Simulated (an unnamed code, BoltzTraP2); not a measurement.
## Na3TeCl (invented, antiperovskite type): band edges, effective masses and transport

Aim: where do the bands of Na3TeCl (invented, antiperovskite type) have their extrema, how heavy are electrons and holes, and what Seebeck coefficient follows?

Method: DFT PBEsol, scalar-relativistic, plane waves, PAW, in the unnamed code.

## (1) The starting structure

The structure is cubic, space group Pm-3m (No. 221). The conventional cell has a = 6.460 Å, b = 6.460 Å, c = 6.460 Å, α = 90.00°, β = 90.00°, γ = 90.00°. Cl has 12 Na at 4.57 Å nearest. Nearest to Te lie 6 Na at 3.23 Å. Na has 2 Te at 3.23 Å nearest. Farther neighbours and most contacts between anions are not listed.

As a file:

```cif
data_structure
_symmetry_space_group_name_H-M 'Pm-3m'
_symmetry_Int_Tables_number 221
_cell_length_a 6.4600
_cell_length_b 6.4600
_cell_length_c 6.4600
_cell_angle_alpha 90.000
_cell_angle_beta 90.000
_cell_angle_gamma 90.000
_cell_volume 269.59
loop_
_atom_site_label
_atom_site_type_symbol
_atom_site_symmetry_multiplicity
_atom_site_Wyckoff_symbol
_atom_site_fract_x
_atom_site_fract_y
_atom_site_fract_z
_atom_site_occupancy
Cl1 Cl 1 a 0.00000 0.00000 0.00000 1
Te1 Te 1 b 0.50000 0.50000 0.50000 1
Na1 Na 3 c 0.50000 0.50000 0.00000 1
```

## (2) A first look on a coarse mesh

A coarse mesh with broad smearing shows cheaply whether there is a gap and how far the cell is from rest. The later settings follow from it.

input.yaml

```yaml
crystal:
  lattice:
    - [6.46, 0.0, 0.0]
    - [0.0, 6.46, 0.0]
    - [0.0, 0.0, 6.46]
  atoms:
    - { symbol: Cl, position: [0.0, 0.0, 0.0] }
    - { symbol: Te, position: [0.5, 0.5, 0.5] }
    - { symbol: Na, position: [0.5, 0.5, 0.0] }
    - { symbol: Na, position: [0.5, 0.0, 0.5] }
    - { symbol: Na, position: [0.0, 0.5, 0.5] }
kpoints:
  mp_grid: { grid: [4, 4, 4] }
hamiltonian:
  xc: pbesol
scf:
  occupations: { method: gaussian, width: 0.1 }
output:
  forces: true
  stress: true
  eigenvalues: true
```

On the command line:

```console
dft run input.yaml --threads 4 --pin off --max-ram 9216MiB --backend cpu --events-out ev --progress --plain --runs-dir out
```

Numbers of over 12 decimals in the logs are rounded to 6 here.

What it wrote:

```text
Engine: dft, aarch64-unknown-linux-gnu
Pseudopotentials: kind: paw
Pseudopotential: Cl, paw, valence charge 7, recommended cutoff 420 eV (normal), Cl.paw
Pseudopotential: Te, paw, valence charge 16, recommended cutoff 420 eV (normal), Te.paw
Pseudopotential: Na, paw, valence charge 9, recommended cutoff 420 eV (normal), Na.paw
Functional definition: PBEsol
  exchange = pbesol_x
  correlation = pbesol_c
Crystal: 5 atoms, lattice volume = 269.586 Å³
Basis set: ecut = 420 eV, 5257 PW (Γ), exchange–correlation on 90×90×90 points (8 copies of the dense FFT grid, shifted against one another)
Bands: 30, of which v1, the nominal top of the filled ones, is band 25 counted from 1 (24 counted from 0)
Symmetry: 48 space group operations
Space group: Pm-3m (ITA 221), of the structure as read, at distance tolerance 6.5e-5 Å
k-points: 10 of 64
Non-local potential: Cl, projectors of the file, l = 0: 2, l = 1: 2, l = 2: 2
Non-local potential: Te, projectors of the file, l = 0: 2, l = 1: 2, l = 2: 2, l = 3: 2
Non-local potential: Na, projectors of the file, l = 0: 3, l = 1: 2, l = 2: 1
PAW form: soft (Blöchl's): semilocal exchange-correlation on the pseudo side does not see the compensation charge
PAW frozen core: Cl, regenerated for the run's functional, and the local potential with it (the file was generated under x = pbe(κ = 0.804, μ = 0.219515), c = pbe(β = 0.066725))
PAW frozen core: Te, regenerated for the run's functional, and the local potential with it (the file was generated under x = pbe(κ = 0.804, μ = 0.219515), c = pbe(β = 0.066725))
PAW frozen core: Na, regenerated for the run's functional, and the local potential with it (the file was generated under x = pbe(κ = 0.804, μ = 0.219515), c = pbe(β = 0.066725))
PAW one-centre angular grid: Cl, 110 points (default); XC on 64 Gauss nodes
PAW one-centre angular grid: Te, 590 points (default); XC on 64 Gauss nodes
PAW one-centre angular grid: Na, 110 points (default); XC on 64 Gauss nodes
Initial density: superposition of atomic densities (neutral atoms: chi_scale 0, normalization atom), corrected by the library's trained network
Initial wavefunctions: pseudopotential atomic-orbital guess
Functional: x = pbesol(κ = 0.804, μ = 0.123457), c = pbesol(β = 0.046)
SCF iter   1: F=—  HF=-12393.830529 eV  |F-HF|=—  |Δ(HF+E_count)|=         —  Δρ=2.09e-3  dr2=1.63e-2  ethr=1.77e-3  ⟨swp⟩=7.5  Hψ=1317  notcnv=0
preconditioner: auto → Resta (q_TF=auto, 2.060 Å⁻¹)  ε∞=2.5  [insulator: Δε(μ)=2.144 eV  Ē_g=7.331 eV  σ=0.100 eV  W_gap=1.00  n_scr=32 (ndim 8)  ℏωp=9.0 eV  f_vac=0.414  D(μ)=0.00/eV (n_scr^D=0)  ε∞_Penn≈2.5]
SCF iter   2: F=—  HF=-12393.825955 eV  |F-HF|=—  |Δ(HF+E_count)|=   4.57e-3  Δρ=6.63e-4  dr2=1.55e-3  ethr=3.27e-5  ⟨swp⟩=3.0  Hψ=656  notcnv=0
SCF iter   3: F=—  HF=-12393.826582 eV  |F-HF|=—  |Δ(HF+E_count)|=   6.27e-4  Δρ=2.09e-4  dr2=2.23e-4  ethr=3.10e-6  ⟨swp⟩=3.0  Hψ=505  notcnv=0
automatic band count: iteration 3 solves 29 bands in place of 30: the levels show a gap, and the empty bands left out lie too high to hold charge; the band table lists the bands solved (type scf.n_extra_bands for more)
SCF iter   4: F=—  HF=-12393.826824 eV  |F-HF|=—  |Δ(HF+E_count)|=   2.42e-4  Δρ=5.78e-5  dr2=2.26e-5  ethr=4.46e-7  ⟨swp⟩=2.0  Hψ=360  notcnv=0
SCF iter   5: F=—  HF=-12393.826835 eV  |F-HF|=—  |Δ(HF+E_count)|=   1.13e-5  Δρ=2.40e-5  dr2=2.24e-6  ethr=4.52e-8  ⟨swp⟩=2.2  Hψ=380  notcnv=0
SCF iter   6: F=—  HF=-12393.826837 eV  |F-HF|=—  |Δ(HF+E_count)|=   2.00e-6  Δρ=7.65e-6  dr2=1.57e-7  ethr=4.49e-9  ⟨swp⟩=2.0  Hψ=371  notcnv=0
SCF iter   7: F=-12393.826838 eV  HF=-12393.826838 eV  |F-HF|=2.08e-8  |Δ(HF+E_count)|=   3.98e-7  Δρ=3.25e-6  dr2=4.07e-8  ethr=2.00e-10  ⟨swp⟩=7.7  Hψ=1296  notcnv=0
SCF 1 converged in 7 iterations: F = -12393.826838 eV  dr2 = 4.07e-8
  greatest PAW one-centre occupation: 0.999 electrons in one spin orbital (limit 2), on the Na atom at site 3 (counted from 0), in its partial waves of l = 0
SCF converged after 7 iterations
Free energy (F): -12393.826838 eV
Harris-Foulkes:  -12393.826838 eV  (|F-HF|=2.08e-8)
Internal energy: -12393.826838 eV  (E = F + TS)
E sigma→0 (E₀):  -12393.826838 eV
Fermi energy:    -0.031988 eV
--- Per-component energies (eV) ---
  E_band       = -1173.193617
  E_kinetic    = 699.325599
  E_local      = -7418.691499  (includes V_loc(G=0)·N_el)
  E_nonlocal   = 68.242557
  E_hartree    = 3172.442173
  E_xc         = -341.656781
  E_vxc        = -370.602593  (∫ρ·V_xc dr)
  E_paw        = -5987.679176  (= ΣΔE_a)
  E_vpaw       = -496.356782  (= ΣTr[D̂ρ^β])
  E_aug_tail   = -0.000176  (compensation charges beyond the density's cutoff)
  E_ewald      = -2586.426863
  E_core_change = 0.617329  (= ΣΔE_core)
  E_smearing   = -0.000000  (= −TS)
  E_closure    = 0.000000  (closes the sum)
  Σ components = -12393.826838   (vs F -12393.826838, Δ=0.00e0)
--- Forces (eV/Å), atoms counted from 1 ---
  atom   1  Cl    -0.00000000     0.00000000    -0.00000000
  atom   2  Te     0.00000000    -0.00000000     0.00000000
  atom   3  Na    -0.00000000    -0.00000000     0.00000000
  atom   4  Na     0.00000000    -0.00000000     0.00000000
  atom   5  Na     0.00000000    -0.00000000     0.00000000
  max |Σ_I F_I| component: 8.76e-29 eV/Å
--- Stress (GPa, compression-positive) ---
       -2.239098       0.000000       0.000000
        0.000000      -2.239098       0.000000
        0.000000       0.000000      -2.239098
  P = ⅓ Tr σ = -2.2391 GPa (-22.391 kbar)
--- Band table (eV; the first three rows and the last of 10) ---
  k-point 0: bands = [... 21 lower, -1.4177, -1.0819, -1.0819, -1.0819, 1.0125, 2.9559, 2.9559, 5.5345]
  k-point 1: bands = [... 21 lower, -1.3665, -1.2371, -1.1253, -1.1253, 1.4541, 3.1200, 3.1696, 4.8253]
  k-point 2: bands = [... 21 lower, -1.2675, -1.2675, -1.2165, -1.2165, 2.0059, 3.0133, 3.3661, 4.5078]
  k-point 9: bands = [... 21 lower, -1.5927, -1.2867, -1.2867, -1.2867, 3.3339, 3.3339, 3.3339, 4.3375]
```

Wall time 1.1 s (4 threads of Arm Neoverse V2, shared host); peak memory 0.55 GiB.

Reading the cycles: dr2 is the Hartree energy of the density residual (eV), the measure of convergence; HF is the Harris–Foulkes estimate of the energy, which meets the free energy F at convergence.

This step gave:

```yaml
free_energy: -12393.8268 eV
pressure: -2.239 GPa
energy_per_atom: -2478.7654 eV
volume_per_atom: 53.92 Å³
vbm_k: 0, 0, 0
cbm_k: 0, 0, 0
gap_on_the_ground_state_mesh: 2.094 eV
direct_gap_on_the_ground_state_mesh: 2.094 eV
```

The cell starts stretched (-2.2 GPa), and the mesh shows a gap of 2.09 eV.

## (3) Relaxing the structure

Band edges move by tens of meV for each per cent of volume, so cell and ions are relaxed before anything is read from the bands.

Changes to input.yaml since step 2:

```diff
@@ -16,3 +16,3 @@
 scf:
-  occupations: { method: gaussian, width: 0.1 }
+  occupations: { method: gaussian, width: 0.02 }
 output:
@@ -21 +21,6 @@
   eigenvalues: true
+relax:
+  adjacent_minimum: "off"
+  f_tol: 0.005
+  max_steps: 80
+  cell: { stress_tol: 0.05 }
```

What it wrote:

```text
[...]
Crystal: 5 atoms, lattice volume = 269.586 Å³
Basis set: ecut = 420 eV, 5257 PW (Γ), exchange–correlation on 90×90×90 points (8 copies of the dense FFT grid, shifted against one another)
Bands: 30, of which v1, the nominal top of the filled ones, is band 25 counted from 1 (24 counted from 0)
Symmetry: 48 space group operations
[...]
k-points: 10 of 64
[...]
SCF iter   1: F=—  HF=-12393.830429 eV  |F-HF|=—  |Δ(HF+E_count)|=         —  Δρ=2.10e-3  dr2=1.65e-2  ethr=1.77e-3  ⟨swp⟩=8.3  Hψ=1354  notcnv=0
[...]
SCF iter   7: F=-12393.826838 eV  HF=-12393.826838 eV  |F-HF|=2.20e-8  |Δ(HF+E_count)|=   3.94e-7  Δρ=3.27e-6  dr2=4.27e-8  ethr=2.00e-10  ⟨swp⟩=10.3  Hψ=1349  notcnv=0
SCF 1 converged in 7 iterations: F = -12393.826838 eV  dr2 = 4.27e-8
[...]
relax step   1: F+E_penalty+E_count = -12393.82683766 eV  Δ(F+E_penalty+E_count) = +0.000e0 eV  max|allowed force component| = 2.376e-28 eV/Å  Δτ_max = 0.0000 Å  P = -2.239 GPa  Ω = 269.586 Å³  (7 SCF iters, dr2 threshold 1.00e-7 eV, accepted)
Crystal: 5 atoms, lattice volume = 252.239 Å³
Basis set: ecut = 420 eV, 4945 PW (Γ), exchange–correlation on 90×90×90 points (8 copies of the dense FFT grid, shifted against one another)
[...]
iter 1 solved again at ethr=7.32e-5 eV; its pass at ethr=3.10e-3 eV (dr2=3.66e-2 eV) is discarded
[...]
SCF iter   6: F=-12394.062141 eV  HF=-12394.062140 eV  |F-HF|=1.58e-6  |Δ(HF+E_count)|=   2.10e-5  Δρ=9.38e-6  dr2=4.28e-7  ethr=1.00e-9  ⟨swp⟩=6.3  Hψ=1614  notcnv=0
SCF 2 converged in 6 iterations: F = -12394.062141 eV  dr2 = 4.28e-7
relax step   2: F+E_penalty+E_count = -12394.06214149 eV  Δ(F+E_penalty+E_count) = -2.353e-1 eV  max|allowed force component| = 1.954e-29 eV/Å  Δτ_max = 0.0000 Å  P = -2.084 GPa  Ω = 252.239 Å³  energy of the carried Pulay correction = +4.211e-4 eV  (6 SCF iters, dr2 threshold 5.00e-7 eV, accepted)
Crystal: 5 atoms, lattice volume = 216.371 Å³
Basis set: ecut = 420 eV, 4169 PW (Γ), exchange–correlation on 90×90×90 points (8 copies of the dense FFT grid, shifted against one another)
[...]
SCF iter   7: F=-12394.458857 eV  HF=-12394.458857 eV  |F-HF|=3.28e-7  |Δ(HF+E_count)|=   6.70e-6  Δρ=7.76e-6  dr2=2.73e-7  ethr=1.00e-9  ⟨swp⟩=10.4  Hψ=1395  notcnv=0
SCF 3 converged in 7 iterations: F = -12394.458857 eV  dr2 = 2.73e-7
relax step   3: F+E_penalty+E_count = -12394.45885708 eV  Δ(F+E_penalty+E_count) = -3.967e-1 eV  max|allowed force component| = 4.373e-29 eV/Å  Δτ_max = 0.0000 Å  P = -1.321 GPa  Ω = 216.371 Å³  energy of the carried Pulay correction = +1.388e-3 eV  (7 SCF iters, dr2 threshold 5.00e-7 eV, accepted)
[...]
relax step   4: F+E_penalty+E_count = -12394.57444154 eV  Δ(F+E_penalty+E_count) = -1.156e-1 eV  max|allowed force component| = 2.845e-29 eV/Å  Δτ_max = 0.0000 Å  P = +0.440 GPa  Ω = 184.075 Å³  energy of the carried Pulay correction = +2.389e-3 eV  (7 SCF iters, dr2 threshold 5.00e-7 eV, accepted)
[...]
relax step   5: F+E_penalty+E_count = -12394.58156585 eV  Δ(F+E_penalty+E_count) = -7.124e-3 eV  max|allowed force component| = 2.115e-29 eV/Å  Δτ_max = 0.0000 Å  P = -0.092 GPa  Ω = 191.204 Å³  energy of the carried Pulay correction = +2.156e-3 eV  (6 SCF iters, dr2 threshold 4.84e-7 eV, accepted)
[...]
relax step   6: F+E_penalty+E_count = -12394.58199178 eV  Δ(F+E_penalty+E_count) = -4.259e-4 eV  max|allowed force component| = 2.674e-29 eV/Å  Δτ_max = 0.0000 Å  P = -0.004 GPa  Ω = 189.931 Å³  energy of the carried Pulay correction = +2.197e-3 eV  (6 SCF iters, dr2 threshold 2.12e-8 eV, accepted)
Basis set: ecut = 420 eV, 3743 PW (Γ), exchange–correlation on 80×80×80 points (8 copies of the dense FFT grid, shifted against one another)
[...]
SCF iter   6: F=-12394.579930 eV  HF=-12394.579930 eV  |F-HF|=2.18e-11  |Δ(HF+E_count)|=  1.46e-11  Δρ=7.92e-8  dr2=1.37e-11  ethr=1.00e-12  ⟨swp⟩=5.3  Hψ=1072  notcnv=0
SCF 7 converged in 6 iterations: F = -12394.579930 eV  dr2 = 1.37e-11
relax step   7: F+E_penalty+E_count = -12394.57992990 eV  Δ(F+E_penalty+E_count) = +2.062e-3 eV  max|allowed force component| = 1.357e-29 eV/Å  Δτ_max = 0.0000 Å  P = -0.008 GPa  Ω = 189.931 Å³  stress off target by 8.00e-3 GPa  SCF on the basis re-selected at this cell (its energy is not comparable with the rows above)  (6 SCF iters)
basis re-selected at this cell: Δ(F+E_penalty+E_count) = +2.062e-3 eV, ΔP = -0.004 GPa vs the last step (what re-selecting the basis moved, of the pressure what is left beyond the Pulay correction that the steps carried, after the strain that the cell walked since its last selection, with what the two solves' SCF thresholds leave and, on support functions, any second-order correction that the steps lacked; it is no measure of the basis error at this ecutwfc). The dense FFT grid was sized anew with the basis: this SCF ran on 40×40×40 points, the steps before it on 45×45×45, so part of this shift can come from that change (see relax.cell in the input reference). [rest of the remark cut]
SCF converged after 6 iterations
Free energy (F): -12394.579930 eV
[...]
Internal energy: -12394.579930 eV  (E = F + TS)
E sigma→0 (E₀):  -12394.579930 eV
Fermi energy:    1.556291 eV
[...]
--- Stress (GPa, compression-positive) ---
       -0.008003      -0.000000       0.000000
        0.000000      -0.008003      -0.000000
        0.000000      -0.000000      -0.008003
  P = ⅓ Tr σ = -0.0080 GPa (-0.080 kbar)
--- Band table (eV; the first three rows and the last of 10) ---
  k-point 0: bands = [... 21 lower, -0.3864, 0.2806, 0.2806, 0.2806, 2.8318, 5.0293, 5.0293, 7.5837, ... 1 higher]
  k-point 1: bands = [... 21 lower, -0.3110, -0.1023, 0.2088, 0.2088, 3.4801, 5.3018, 5.3923, 6.9130, ... 1 higher]
  k-point 2: bands = [... 21 lower, -0.2011, -0.2011, 0.1023, 0.1023, 4.3729, 5.1435, 5.8991, 6.4658, ... 1 higher]
  k-point 9: bands = [... 21 lower, -0.4092, -0.3480, -0.3480, -0.3480, 5.2249, 5.2249, 5.2249, 7.1198, ... 1 higher]
--- Relaxed structure (6 steps of the walk, 6 accepted, 1 SCFs on fresh bases) ---
  F+E_penalty+E_count = -12394.57992990 eV   max|allowed force component| = 1.357e-29 eV/Å   (the final SCF, on the basis selected at the relaxed cell)
  cell:  # Å, volume = 189.9306 Å³
    - [5.748197, 0, 0]
    - [0, 5.748197, 0]
    - [0, 0, 5.748197]
  atoms:
    - { symbol: Cl, position: [0, 0, 0] }
    - { symbol: Te, position: [0.5, 0.5, 0.500000] }
    - { symbol: Na, position: [0.5, 0.5, 0] }
    - { symbol: Na, position: [0.5, 0, 0.500000] }
    - { symbol: Na, position: [0, 0.5, 0.500000] }
```

The job ended after 8.2 s (4 threads; peak memory 0.59 GiB; 30 s of CPU time).

The steps of the relaxation:

| step | energy less that of the first step (eV) | largest force component (eV/Å) | pressure (GPa) | volume (Å³) |
| --- | --- | --- | --- | --- |
| 1 | 0.0000 | 0.0000 | -2.24 | 269.59 |
| 2 | -0.2353 | 0.0000 | -2.08 | 252.24 |
| 3 | -0.6320 | 0.0000 | -1.32 | 216.37 |
| 4 | -0.7476 | 0.0000 | 0.44 | 184.07 |
| 5 | -0.7547 | 0.0000 | -0.09 | 191.20 |
| 6 | -0.7552 | 0.0000 | 0.00 | 189.93 |
| 7* | -0.7531 | 0.0000 | -0.01 | 189.93 |

Relaxation steps marked * repeat the geometry before them on a plane-wave basis chosen anew for their cell, so energy and pressure can jump there.

The run keeps the 48 symmetry operations that it works with, so distortions that break them were not tested.

| conventional cell, symmetrised | before | after | change |
| --- | --- | --- | --- |
| a (Å) | 6.460 | 5.748 | -11.0 % |
| b (Å) | 6.460 | 5.748 | -11.0 % |
| c (Å) | 6.460 | 5.748 | -11.0 % |
| volume (Å³/atom) | 53.92 | 37.99 | -29.5 % |

The relaxed structure:

```cif
data_structure
_symmetry_space_group_name_H-M 'P 1'
_symmetry_Int_Tables_number 1
_cell_length_a 5.7482
_cell_length_b 5.7482
_cell_length_c 5.7482
_cell_angle_alpha 90.000
_cell_angle_beta 90.000
_cell_angle_gamma 90.000
_cell_volume 189.93
loop_
_atom_site_label
_atom_site_type_symbol
_atom_site_fract_x
_atom_site_fract_y
_atom_site_fract_z
_atom_site_occupancy
Cl1 Cl 0.00000 0.00000 0.00000 1
Te2 Te 0.50000 0.50000 0.50000 1
Na3 Na 0.50000 0.50000 0.00000 1
Na4 Na 0.50000 0.00000 0.50000 1
Na5 Na 0.00000 0.50000 0.50000 1
```

Numbers from this step:

```yaml
free_energy: -12394.5799 eV
pressure: -0.008003 GPa
energy_per_atom: -2478.9160 eV
volume_per_atom: 37.99 Å³
gap_on_the_ground_state_mesh: 2.551 eV
direct_gap_on_the_ground_state_mesh: 2.551 eV
```

The relaxation ends with a pressure of -0.01 GPa.

## (4) Relaxation

This relaxation starts from the cell in which the run before ended, with a plane-wave basis chosen for that cell.

Changes to input.yaml since step 3:

```diff
@@ -2,5 +2,5 @@
   lattice:
-    - [6.46, 0.0, 0.0]
-    - [0.0, 6.46, 0.0]
-    - [0.0, 0.0, 6.46]
+    - [5.7481972357, 0.0, 0.0]
+    - [0.0, 5.7481972357, 0.0]
+    - [0.0, 0.0, 5.7481972357]
   atoms:
@@ -21,2 +21,6 @@
   eigenvalues: true
+  write_density: true
+  write_potential: true
+  elf: true
+  volumetric_format: npy
 relax:
```

What it wrote:

```text
[...]
Crystal: 5 atoms, lattice volume = 189.931 Å³
Basis set: ecut = 420 eV, 3743 PW (Γ), exchange–correlation on 80×80×80 points (8 copies of the dense FFT grid, shifted against one another)
Bands: 30, of which v1, the nominal top of the filled ones, is band 25 counted from 1 (24 counted from 0)
Symmetry: 48 space group operations
[...]
k-points: 10 of 64
[...]
--- Relaxed structure (1 steps of the walk, 1 accepted, 1 SCFs on fresh bases) ---
[...]
cell:  # Å, volume = 189.9306 Å³
    - [5.7481972357, 0.0, 0.0]
    - [0.0, 5.7481972357, 0.0]
    - [0.0, 0.0, 5.7481972357]
  atoms:
    - { symbol: Cl, position: [0.0, 0.0, 0.0] }
    - { symbol: Te, position: [0.5, 0.5, 0.5] }
    - { symbol: Na, position: [0.5, 0.5, 0.0] }
    - { symbol: Na, position: [0.5, 0.0, 0.5] }
    - { symbol: Na, position: [0.0, 0.5, 0.5] }
[key lines of the parts left out:]
SCF converged after 5 iterations
Free energy (F): -12394.579930 eV
Fermi energy:    1.556290 eV
P = ⅓ Tr σ = -0.0080 GPa (-0.080 kbar)
```

Elapsed: 2.1 s, on 4 threads; peak memory 0.48 GiB; 7.4 s of CPU time.

Little changed from the start: no atom moved by 0.005 Å and no cell edge by 0.1 %.

Numbers from this step:

```yaml
pressure: -0.008005 GPa
```

## (5) Tighter thresholds

The runs that follow take small differences, which need a base closer to rest than an ordinary relaxation gives.

input.yaml, the sections that differ from step 4:

```yaml
scf:
  occupations: { method: fixed }
output:
  forces: true
  stress: true
  eigenvalues: true
relax:
  adjacent_minimum: "off"
  f_tol: 0.001
  max_steps: 60
  cell: { stress_tol: 0.01 }
# crystal, kpoints, hamiltonian: as in step 4
```

What it wrote:

```text
[...]
Crystal: 5 atoms, lattice volume = 189.931 Å³
Basis set: ecut = 420 eV, 3743 PW (Γ), exchange–correlation on 80×80×80 points (8 copies of the dense FFT grid, shifted against one another)
Bands: 30, of which v1, the nominal top of the filled ones, is band 25 counted from 1 (24 counted from 0)
Symmetry: 48 space group operations
[...]
k-points: 10 of 64
[...]
--- Relaxed structure (1 steps of the walk, 1 accepted, 1 SCFs on fresh bases) ---
[...]
cell:  # Å, volume = 189.9306 Å³
    - [5.7481972357, 0.0, 0.0]
    - [0.0, 5.7481972357, 0.0]
    - [0.0, 0.0, 5.7481972357]
  atoms:
    - { symbol: Cl, position: [0.0, 0.0, 0.0] }
    - { symbol: Te, position: [0.5, 0.5, 0.5] }
    - { symbol: Na, position: [0.5, 0.5, 0.0] }
    - { symbol: Na, position: [0.5, 0.0, 0.5] }
    - { symbol: Na, position: [0.0, 0.5, 0.5] }
[key lines of the parts left out:]
SCF converged after 8 iterations
Free energy (F): -12394.579930 eV
Fermi energy:    0.280585 eV
P = ⅓ Tr σ = -0.0080 GPa (-0.080 kbar)
```

Wall time 2.1 s (4 threads); peak memory 0.48 GiB; 7.4 s of CPU time.

Little changed from the start: no atom moved by 0.005 Å and no cell edge by 0.1 %.

(Continued in part 2 of 3.)

[Launcher and loader lines and one remark on files are left out of these logs.]

[Logs are printed without paths, hosts, clocks, repeated set-up lines and the standing remarks that a program may print on its own settings, such as how far it seeks lower states.]

[Hosts, paths, dates, database ids (printed as entryN), source tags and the programs' standing remarks are cut or masked in the printed files.]
